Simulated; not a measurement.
# The gap of SnH5CN2Cl3 (CH(NH2)2SnCl3): a ladder of methods and an error budget

Wanted: the gap of SnH5CN2Cl3 (CH(NH2)2SnCl3) by functionals, hybrids and G0W0, carried to the basis limit, with what remains uncertain.

Program: an electronic-structure code. Level of theory: density functionals, hybrids, G0W0, plane waves, PAW. Results are calculated unless marked as measured.

The structure was built from a prototype and need not be the compound's stable phase.

## 1. The starting structure

The cell holds 12 atoms: 1 C, 5 H, 2 N, 1 Sn and 3 Cl. Its edges and angles: a = 5.779 Å, b = 5.903 Å, c = 5.779 Å, α = 91.1°, β = 79.3°, γ = 88.9°.

As a file:

```cif
data_structure
_symmetry_space_group_name_H-M 'P 1'
_symmetry_Int_Tables_number 1
_cell_length_a 5.7790
_cell_length_b 5.9030
_cell_length_c 5.7788
_cell_angle_alpha 91.062
_cell_angle_beta 79.270
_cell_angle_gamma 88.945
_cell_volume 193.61
loop_
_atom_site_label
_atom_site_type_symbol
_atom_site_fract_x
_atom_site_fract_y
_atom_site_fract_z
_atom_site_occupancy
C1 C 0.98087 0.94317 0.01849 1
H2 H 0.92608 0.77359 0.07266 1
N3 N 0.88120 0.03870 0.85763 1
N4 N 0.14161 0.03796 0.11898 1
H5 H 0.76099 0.95356 0.78238 1
H6 H 0.21632 0.95217 0.23909 1
H7 H 0.92936 0.19431 0.79014 1
H8 H 0.20968 0.19346 0.07122 1
Sn9 Sn 0.48584 0.49216 0.51397 1
Cl10 Cl 0.44019 0.50239 0.96980 1
Cl11 Cl 0.49674 0.93102 0.50345 1
Cl12 Cl 0.02997 0.50303 0.55921 1
```

The structure was relaxed with PBE-D3(BJ). The runs that relaxed it are not among those shown. The default PAW set here is soft_2. Its files were made with PBE.

## 2. PBE bands

Levels along a band path, at the cheap level, show where the edges lie and whether the meshes to come will hold them.

This step: DFT, PBE, plane waves, PAW.

Input file input.yaml:

```yaml
crystal:
  lattice:
    - [5.7534106094, 0.0565224382, 0.5406424778]
    - [0.0565224382, 5.90242698, -0.0568665485]
    - [0.5406424778, -0.0568665485, 5.7531585966]
  atoms:
    - { symbol: C, position: [-0.0191334501, 0.9431655685, 0.0184933553] }
    - { symbol: H, position: [-0.0739214706, 0.7735878585, 0.0726635793] }
    - { symbol: "N", position: [0.8811961059, 0.0386980002, 0.8576262367] }
    - { symbol: "N", position: [0.1416099037, 0.0379622342, 0.1189826655] }
    - { symbol: H, position: [0.7609904345, 0.9535642949, -0.2176228289] }
    - { symbol: H, position: [0.2163219181, 0.9521680437, 0.2390893465] }
    - { symbol: H, position: [0.9293553354, 0.1943144251, 0.7901437977] }
    - { symbol: H, position: [0.2096843313, 0.1934640174, 1.071221361] }
    - { symbol: Sn, position: [0.4858416495, 0.492158811, 0.5139655596] }
    - { symbol: Cl, position: [0.4401893673, 0.5023865847, -0.0302046197] }
    - { symbol: Cl, position: [0.4967408958, -0.068976636, 0.5034459874] }
    - { symbol: Cl, position: [0.0299730751, 0.5030263699, 0.5592068357] }
kpoints:
  mp_grid: { grid: [4, 4, 4] }
  band_path:
    path:
      - [[0.0, 0.0, 0.0], [0.5, 0.0, 0.0], [0.5, 0.5, 0.0], [0.0, 0.0, 0.0], [0.5, 0.5, 0.5], [0.5, 0.0, 0.0]]
      - [[0.5, 0.5, 0.0], [0.5, 0.5, 0.5]]
    npoints: 10
hamiltonian:
  xc: pbe
scf:
  occupations: { method: fermi_dirac, width: 0.02 }
  n_extra_bands: 8
output:
  eigenvalues: true
  write_density: true
  write_potential: true
  elf: true
  volumetric_format: npy
```

Started as:

```sh
dft run input.yaml --threads 3 --pin off --max-ram 92160MiB --backend cuda --events-out ev --progress --plain --runs-dir out --devices 1 --max-vram 13GiB  # rebuilt from the run's record
```

Numbers of over 12 decimals in the logs are rounded to 6 here.

The log of the run:

```text
scf.n_extra_bands = 8 over 27 filled bands (N_el = 54.0): the run solves 35 bands
GPUs: using 1 of 1 available (devices: 1).
Engine: dft, x86_64-unknown-linux-gnu
Pseudopotentials: kind: paw
Pseudopotential: C, paw, valence charge 4, recommended cutoff 420 eV (normal), C.paw
Pseudopotential: H, paw, valence charge 1, recommended cutoff 420 eV (normal), H.paw
Pseudopotential: N, paw, valence charge 5, recommended cutoff 420 eV (normal), N.paw
Pseudopotential: Sn, paw, valence charge 14, recommended cutoff 420 eV (normal), Sn.paw
Pseudopotential: Cl, paw, valence charge 7, recommended cutoff 420 eV (normal), Cl.paw
Functional definition: PBE
  parameter kappa = 0.804
  parameter beta = 0.066725
  exchange = pbe_x(kappa = kappa, mu = beta*pi^2/3)
  correlation = pbe_c(beta = beta)
device memory: the entry about to start is reckoned to put 3.4 GiB on a device that reports 59.5 GiB free (of which the cap on the GPU budget leaves the run 13.0 GiB)
GPU FFT provider: cuFFT
GPU libraries: cuBLAS 13.8.2, cuFFT 12.4.0, cuSOLVER 12.3.4
Crystal: 12 atoms, lattice volume = 193.606 Å³
Basis set: ecut = 420 eV, 3787 PW (Γ)
Bands: 35, of which v1, the nominal top of the filled ones, is band 27 counted from 1 (26 counted from 0)
Symmetry: 1 space group operations
Space group: P1 (ITA 1), of the structure as read, at distance tolerance 5.8e-5 Å
k-points: 36 of 64 (time reversal used)
Non-local potential: C, projectors of the file, l = 0: 2, l = 1: 2, l = 2: 1
Non-local potential: H, projectors of the file, l = 0: 2, l = 1: 1
Non-local potential: N, projectors of the file, l = 0: 2, l = 1: 2, l = 2: 1
Non-local potential: Sn, projectors of the file, l = 0: 2, l = 1: 2, l = 2: 2, l = 3: 2
Non-local potential: Cl, projectors of the file, l = 0: 2, l = 1: 2, l = 2: 2
PAW form: soft (Blöchl's): semilocal exchange-correlation on the pseudo side does not see the compensation charge
PAW one-centre angular grid: C, 110 points (default); XC on 64 Gauss nodes
PAW one-centre angular grid: H, 110 points (default); XC on 64 Gauss nodes
PAW one-centre angular grid: N, 110 points (default); XC on 64 Gauss nodes
PAW one-centre angular grid: Sn, 590 points (default); XC on 64 Gauss nodes
PAW one-centre angular grid: Cl, 110 points (default); XC on 64 Gauss nodes
Initial density: superposition of atomic densities (neutral atoms: chi_scale 0, normalization atom), corrected by the library's trained network
Initial wavefunctions: pseudopotential atomic-orbital guess
GPU buffer pool allocated for 64000 grid points (all kernels)
GPU transforms: local potential and band sums: pruned to the plane-wave sphere, on 40×40×40
Functional: x = pbe(κ = 0.804, μ = 0.219515), c = pbe(β = 0.066725)
SCF iter   1: F=—  HF=-10367.778388 eV  |F-HF|=—  |Δ(HF+E_count)|=         —  Δρ=3.29e-3  dr2=3.51e-2  ethr=1.77e-3  ⟨swp⟩=8.3  Hψ=6546  notcnv=0  defer=2
preconditioner: auto → Resta (q_TF=auto, 2.205 Å⁻¹)  ε∞=3.1  [insulator: Δε(μ)=2.381 eV  Ē_g=11.868 eV  σ=0.020 eV  W_gap=1.00  n_scr=28 (ndim 8)  ℏωp=17.3 eV  f_vac=0.098  D(μ)=0.00/eV (n_scr^D=0)  ε∞_Penn≈3.1]
SCF iter   2: F=—  HF=-10367.768584 eV  |F-HF|=—  |Δ(HF+E_count)|=   9.80e-3  Δρ=1.52e-3  dr2=8.98e-3  ethr=6.49e-5  ⟨swp⟩=2.5  Hψ=2246  notcnv=0  defer=120
SCF iter   3: F=—  HF=-10367.765638 eV  |F-HF|=—  |Δ(HF+E_count)|=   2.95e-3  Δρ=6.12e-4  dr2=1.36e-3  ethr=1.66e-5  ⟨swp⟩=2.1  Hψ=1926  notcnv=0  defer=120
SCF iter   4: F=—  HF=-10367.765361 eV  |F-HF|=—  |Δ(HF+E_count)|=   2.78e-4  Δρ=3.18e-4  dr2=2.13e-4  ethr=2.51e-6  ⟨swp⟩=2.0  Hψ=2046  notcnv=0  defer=120
SCF iter   5: F=—  HF=-10367.765356 eV  |F-HF|=—  |Δ(HF+E_count)|=   4.97e-6  Δρ=9.11e-5  dr2=1.65e-5  ethr=3.95e-7  ⟨swp⟩=2.1  Hψ=1833  notcnv=0  defer=120
SCF iter   6: F=—  HF=-10367.765363 eV  |F-HF|=—  |Δ(HF+E_count)|=   7.56e-6  Δρ=1.88e-5  dr2=8.13e-7  ethr=3.06e-8  ⟨swp⟩=2.0  Hψ=1722  notcnv=0  defer=120
SCF iter   7: F=—  HF=-10367.765364 eV  |F-HF|=—  |Δ(HF+E_count)|=   1.08e-6  Δρ=9.05e-6  dr2=1.70e-7  ethr=1.85e-10  ⟨swp⟩=10.6  Hψ=5267  notcnv=0
SCF iter   8: F=-10367.765364 eV  HF=-10367.765364 eV  |F-HF|=3.00e-8  |Δ(HF+E_count)|=   5.18e-8  Δρ=5.22e-6  dr2=5.28e-8  ethr=1.85e-10  ⟨swp⟩=4.0  Hψ=3230  notcnv=0
SCF 1 converged in 8 iterations: F = -10367.765364 eV  dr2 = 5.28e-8
[...]
device memory: the entry about to start is reckoned to put 2.3 GiB on a device that reports 62.4 GiB free (of which the cap on the GPU budget leaves the run 13.0 GiB)
NSCF: frozen V_eff on 62 k-points
SCF converged after 8 iterations
Free energy (F): -10367.765364 eV
Harris-Foulkes:  -10367.765364 eV  (|F-HF|=3.00e-8)
Internal energy: -10367.765364 eV  (E = F + TS)
E sigma→0 (E₀):  -10367.765364 eV
Fermi energy:    3.415329 eV
--- Per-component energies (eV) ---
  E_band       = -410.342358
  E_kinetic    = 1090.006042
  E_local      = -3277.515486  (includes V_loc(G=0)·N_el)
  E_nonlocal   = 180.481506
  E_hartree    = 1357.061073
  E_xc         = -914.340340
  E_vxc        = -727.795433  (∫ρ·V_xc dr)
  E_paw        = -6468.562501  (= ΣΔE_a)
  E_vpaw       = -389.635543  (= ΣTr[D̂ρ^β])
  E_aug_tail   = -0.005901  (compensation charges beyond the density's cutoff)
  E_ewald      = -2334.889756
  E_smearing   = -0.000000  (= −TS)
  E_closure    = -0.000000  (closes the sum)
  Σ components = -10367.765364   (vs F -10367.765364, Δ=0.00e0)
--- Band table (eV; the first three rows and the last of 36) ---
  k-point 0: bands = [... 23 lower, 0.0886, 0.1676, 0.2011, 0.6091, 5.6107, 6.7033, 7.3982, 7.7759, ... 4 higher]
  k-point 1: bands = [... 23 lower, 0.0609, 0.1774, 0.2858, 0.7394, 5.6037, 6.3228, 7.1573, 7.4650, ... 4 higher]
  k-point 2: bands = [... 23 lower, 0.0861, 0.2000, 0.3697, 1.0746, 5.3397, 5.5913, 7.1360, 7.5074, ... 4 higher]
  k-point 35: bands = [... 23 lower, 0.2964, 0.4013, 0.4835, 2.2398, 4.5909, 4.8205, 5.1614, 5.5900, ... 4 higher]
```

Wall time 9.9 s (1 × NVIDIA H100 80GB HBM3 (shared by 6 runs) with 3 threads of AMD EPYC 7R13 (Zen 3), shared host); peak memory 1 GiB.

Reading the cycles: dr2 is the Hartree energy of the density residual (eV), the measure of convergence; HF is the Harris–Foulkes estimate of the energy, which meets the free energy F at convergence.

Numbers from this step:

- filled bands: 27
- gap: 2.351 eV
- valence top at: R
- conduction bottom at: R
- least direct gap: 2.351 eV

The gap is direct, at (0.500, 0.500, 0.500).

Electronic bands along the path, in eV, zero at the top of the highest nominally filled band:

| point | band 24 | band 25 | band 26 | band 27 | band 28 | band 29 | band 30 | band 31 |
| --- | --- | --- | --- | --- | --- | --- | --- | --- |
| Γ | -2.15 | -2.07 | -2.04 | -1.63 | 3.37 | 4.46 | 5.16 | 5.54 |
| halfway | -2.18 | -2.06 | -1.95 | -1.50 | 3.37 | 4.08 | 4.92 | 5.23 |
| X | -2.15 | -2.04 | -1.87 | -1.16 | 3.10 | 3.35 | 4.90 | 5.27 |
| halfway | -2.16 | -1.95 | -1.85 | -0.91 | 2.93 | 3.37 | 3.95 | 4.91 |
| M | -2.18 | -1.94 | -1.78 | -0.44 | 2.73 | 2.85 | 3.39 | 4.79 |
| halfway | -2.21 | -1.98 | -1.90 | -1.27 | 3.37 | 3.89 | 4.12 | 4.97 |
| Γ | -2.15 | -2.07 | -2.04 | -1.63 | 3.37 | 4.46 | 5.16 | 5.54 |
| halfway | -2.04 | -1.95 | -1.86 | -1.00 | 3.33 | 3.46 | 3.86 | 4.56 |
| R | -1.94 | -1.84 | -1.76 | 0.00 | 2.35 | 2.58 | 2.92 | 3.35 |
| halfway | -2.02 | -1.92 | -1.72 | -0.73 | 2.79 | 3.32 | 3.71 | 4.16 |
| X | -2.15 | -2.04 | -1.87 | -1.16 | 3.10 | 3.35 | 4.90 | 5.27 |
| jump to M | -2.18 | -1.94 | -1.78 | -0.44 | 2.73 | 2.85 | 3.39 | 4.79 |
| halfway | -2.01 | -1.86 | -1.80 | -0.28 | 2.55 | 2.69 | 3.33 | 3.98 |
| R | -1.94 | -1.84 | -1.76 | 0.00 | 2.35 | 2.58 | 2.92 | 3.35 |

ELF in the bc plane of the conventional cell at fractional x = 0.486, with atoms of C and N and H and Sn and Cl within 0.2 Å of it. It is the smooth field of the valence electrons, not physical close to the nuclei.

Values, 9 rows by 16 columns, each cell a mean:
```
0.81 0.72 0.27 0.20 0.67 0.63 0.58 0.61 0.51 0.65 0.54 0.72 0.35 0.14 0.63 0.80
0.26 0.17 0.04 0.02 0.28 0.76 0.74 0.25 0.13 0.63 0.81 0.45 0.05 0.02 0.12 0.24
0.38 0.33 0.13 0.02 0.05 0.26 0.30 0.06 0.02 0.23 0.31 0.09 0.02 0.07 0.29 0.38
0.20 0.35 0.23 0.05 0.03 0.03 0.02 0.01 0.00 0.01 0.03 0.03 0.04 0.16 0.35 0.25
0.04 0.27 0.21 0.06 0.04 0.04 0.03 0.01 0.01 0.02 0.04 0.04 0.05 0.15 0.30 0.09
0.23 0.24 0.12 0.03 0.02 0.02 0.03 0.23 0.31 0.05 0.02 0.02 0.03 0.08 0.22 0.24
0.54 0.40 0.14 0.02 0.02 0.01 0.20 0.85 0.93 0.39 0.02 0.02 0.02 0.08 0.32 0.51
0.75 0.81 0.43 0.16 0.57 0.36 0.28 0.73 0.78 0.41 0.27 0.58 0.29 0.25 0.76 0.79
0.61 0.85 0.46 0.43 0.97 0.78 0.63 0.56 0.39 0.70 0.66 0.97 0.68 0.27 0.82 0.72
```
Columns run along b (8.9 Å), rows up along c (5.9 Å), edges of the conventional cell, whose origin can differ from the input's. Atoms in or near the plane, at fractional coordinates: C at (0.50, 0.06), N at (0.37, 0.96), N at (0.63, 0.96), H at (0.27, 0.05), H at (0.73, 0.05), Sn at (0.00, 0.51), Cl at (0.00, 0.07).

Valence density in the bc plane of the conventional cell at fractional x = 0.486, with atoms of C and N and H and Sn and Cl within 0.2 Å of it. It is the smooth field of the valence electrons, not physical close to the nuclei.

Ten steps, logarithmic in the rise over the least value, from '0' (0 e/Å³) to '9' (14 e/Å³), each cell a mean:
```
5431013567654567753101234
3210001356532346642000122
1100000234321124431000011
1100000122100012210000001
2210000000000000000000112
5421000000000000000000134
8642100000000000000001357
9852100000000000000001369
9742100000000000000001368
6521000000000000000001245
3210000000001100000000123
3210000000023210000000122
4421000000134421000001234
5542101222345532222101345
3542113444455554444211354
4542114566665566665311355
```
Columns run along b (8.9 Å), rows up along c (5.9 Å), edges of the conventional cell, whose origin can differ from the input's. Atoms in or near the plane, at fractional coordinates: C at (0.50, 0.06), N at (0.37, 0.96), N at (0.63, 0.96), H at (0.27, 0.05), H at (0.73, 0.05), Sn at (0.00, 0.51), Cl at (0.00, 0.07).

## 3. PBE+SOC

Spin-orbit coupling can split or shift the edges; a non-collinear run measures by how much.

This step: DFT, PBE with spin-orbit coupling, plane waves, PAW.

Edit input.yaml of step 2 so:

```diff
@@ -21,6 +21,4 @@
   band_path:
-    path:
-      - [[0.0, 0.0, 0.0], [0.5, 0.0, 0.0], [0.5, 0.5, 0.0], [0.0, 0.0, 0.0], [0.5, 0.5, 0.5], [0.5, 0.0, 0.0]]
-      - [[0.5, 0.5, 0.0], [0.5, 0.5, 0.5]]
-    npoints: 10
+    path: [[0.0, 0.0, 0.0], [0.5, 0.0, 0.0], [0.5, 0.5, 0.0], [0.5, 0.5, 0.5]]
+    npoints: 1
 hamiltonian:
@@ -28,9 +26,8 @@
 scf:
-  occupations: { method: fermi_dirac, width: 0.02 }
-  n_extra_bands: 8
+  occupations: { method: fixed }
+  n_extra_bands: 16
+magnetization:
+  noncollinear: true
+  spin_orbit: true
 output:
   eigenvalues: true
-  write_density: true
-  write_potential: true
-  elf: true
-  volumetric_format: npy
```

The log of the run:

```text
[...]
GPUs: using 1 of 1 available (devices: 1).
[...]
non-collinear run that drives no moment, with spin-orbit: no starting moment large enough to seed its density (crystal.atoms[].spin), no starting occupations that ask for one, no magnetisation constraint and no magnetic field, so the semilocal B_xc is pinned to zero
[...]
GPU FFT provider: cuFFT
[...]
k-point 0: bands = [... 50 lower, 0.2110, 0.2110, 0.6129, 0.6129, 5.6091, 5.6091, 6.6980, 6.6980, ... 12 higher]
  k-point 1: bands = [... 50 lower, 0.2852, 0.2890, 0.7130, 0.7712, 5.6012, 5.6026, 6.2158, 6.3500, ... 12 higher]
  k-point 2: bands = [... 50 lower, 0.3700, 0.3700, 1.0780, 1.0780, 5.3075, 5.3075, 5.5896, 5.5896, ... 12 higher]
  k-point 35: bands = [... 50 lower, 0.4868, 0.4868, 2.2354, 2.2354, 4.4754, 4.4754, 4.8737, 4.8737, ... 12 higher]
[key lines of the parts left out:]
SCF converged after 10 iterations
Magnetization: |M| = 0.0000 μB,  M = (+0.0000, +0.0000, +0.0000) μB
Free energy (F): -10369.921239 eV
Fermi energy:    2.235389 eV
```

The job ended after 9.4 s (1 × NVIDIA H100 80GB HBM3 (shared by 6 runs) with 3 threads; peak memory 1 GiB; 14 s of CPU time).

Numbers from this step:

```yaml
gap: 2.240 eV
valence_top_at: R
conduction_bottom_at: R
least_direct_gap: 2.240 eV
```

The gap stands −0.11 eV against PBE.

## 4. HSE06

The screened hybrid is the usual rung above semilocal functionals: a quarter of exact exchange, cut off beyond a few ångström.

This step: DFT, HSE06, plane waves, PAW.

Edit input.yaml of step 3 so:

```diff
@@ -24,9 +24,6 @@
 hamiltonian:
-  xc: pbe
+  xc: hse06
 scf:
   occupations: { method: fixed }
-  n_extra_bands: 16
-magnetization:
-  noncollinear: true
-  spin_orbit: true
+  n_extra_bands: 8
 output:
```

The log of the run:

```text
[...]
GPUs: using 1 of 1 available (devices: 1).
[...]
davidson cushion auto → on  (no smearing: the cushion is to keep the highest requested band from converging to the state above it; pin scf.eigensolver.cushion to override)
[...]
GPU FFT provider: cuFFT
GPU libraries: cuBLAS 13.8.2, cuFFT 12.4.0, cuSOLVER 12.3.4
Crystal: 12 atoms, lattice volume = 193.606 Å³
Basis set: ecut = 420 eV, 3787 PW (Γ)
[...]
Fermi energy:    1.799037 eV
[...]
--- Band table (eV; the first three rows and the last of 36) ---
  k-point 0: bands = [... 23 lower, -0.8986, -0.8161, -0.7875, -0.2505, 6.2352, 7.1032, 7.8664, 8.3090, ... 4 higher]
  k-point 1: bands = [... 23 lower, -0.9223, -0.8036, -0.6893, -0.0295, 6.2282, 6.7020, 7.5916, 7.9529, ... 4 higher]
  k-point 2: bands = [... 23 lower, -0.8952, -0.7820, -0.5948, 0.4414, 5.6611, 6.2146, 7.5724, 8.0047, ... 4 higher]
  k-point 35: bands = [... 23 lower, -0.6757, -0.5795, -0.4796, 1.7990, 4.8700, 5.1061, 5.5095, 6.2088, ... 4 higher]
[key lines of the parts left out:]
Free energy (F): -10373.749021 eV
```

Run time: 46 s. Hardware: 1 × NVIDIA H100 80GB HBM3 (shared by 6 runs) with 3 threads; peak memory 1.8 GiB.

Numbers from this step:

```
gap                  : 3.071 eV
valence top at       : R
conduction bottom at : R
least direct gap     : 3.071 eV
```

The gap stands +0.72 eV against PBE.

## 5. G0W0, 4×4×4 mesh, 204 empty bands, screening to 60 eV

Now the one-shot GW correction: screening in the RPA, then the self-energy of the levels asked for.

This step: G0W0 on PBE, plane waves, PAW.

Edit input.yaml of step 4 so:

```diff
@@ -20,11 +20,11 @@
   mp_grid: { grid: [4, 4, 4] }
-  band_path:
-    path: [[0.0, 0.0, 0.0], [0.5, 0.0, 0.0], [0.5, 0.5, 0.0], [0.5, 0.5, 0.5]]
-    npoints: 1
 hamiltonian:
-  xc: hse06
+  xc: pbe
 scf:
   occupations: { method: fixed }
-  n_extra_bands: 8
-output:
-  eigenvalues: true
+gw:
+  n_empty_bands: 204
+  ecut_chi: 60
+  qp_bands: [v4, c4]
+  qp_kpoints: band_edges
+  screening: { model: contour_deformation }
```

The log of the run:

```text
GPUs: using 1 of 1 available (devices: 1).
[...]
GPU FFT provider: cuFFT
GPU libraries: cuBLAS 13.8.2, cuFFT 12.4.0, cuSOLVER 12.3.4
Crystal: 12 atoms, lattice volume = 193.606 Å³
Basis set: ecut = 420 eV, 3787 PW (Γ)
Bands: 39, of which v1, the nominal top of the filled ones, is band 27 counted from 1 (26 counted from 0)
Symmetry: 1 space group operations
[...]
k-points: 36 of 64 (time reversal used)
[...]
33    30      5.6332    -9.1393    -3.6268   -14.8178  0.7937     7.7876     7.6849  root ?
[...]
35    28      4.5909    -7.3228    -3.1186   -11.2043  0.8032     5.3629     5.3537  root
    35    29      4.8205    -7.9800    -3.1364   -11.9074  0.8003     5.6215     5.6114  root
    35    30      5.1614    -8.6314    -3.2213   -12.7963  0.8017     6.1201     6.1050  root
    35    31      5.5900    -8.9196    -3.6058   -14.4871  0.7946     7.6407     7.5516  root
[key lines of the parts left out:]
SCF converged after 8 iterations
Free energy (F): -10367.765364 eV
Fermi energy:    2.239796 eV
```

The job ended after 76 s (1 × NVIDIA H100 80GB HBM3 (shared by 6 runs) with 3 threads; peak memory 1.9 GiB; 2.2 min of CPU time).

This step gave:

| Item | Value |
| --- | --- |
| bands summed | 231 |
| RPA ε∞ on this mesh (eigenvalues) | 3.071, 3.578, 3.849 |
| plane waves in the screening matrix | 217 |
| G0W0 gap on the mesh | 3.683 eV |
| k of the valence top | -0.5, -0.5, -0.5 |
| k of the conduction bottom | -0.5, -0.5, -0.5 |
| starting gap on the mesh | 2.351 eV |
| least direct G0W0 gap on the computed points | 3.683 eV |

The gap on the mesh goes from 2.35 eV to 3.68 eV, a correction of +1.33 eV. Between the two edge states, bare exchange in place of the xc potential would open the gap by 5.63 eV, and correlation takes back 4.29 eV.

(Continued in part 2 of 2.)

[Paths, hosts, dates, memory and timing lines, banners, echoed tables and standing remarks are left out of the program output.]

[Logs are printed without paths, hosts, clocks, repeated set-up lines and the standing remarks that a program may print on its own settings, such as how far it seeks lower states.]

[Runs of the session that timed out or met a known fault of the program may be left out.]

[Cells called generated may have been cut or substituted from an entry of the Crystallography Open Database or the Materials Project.]

[Hosts, paths, dates, database ids (printed as entryN), source tags and the programs' standing remarks are cut or masked in the printed files.]
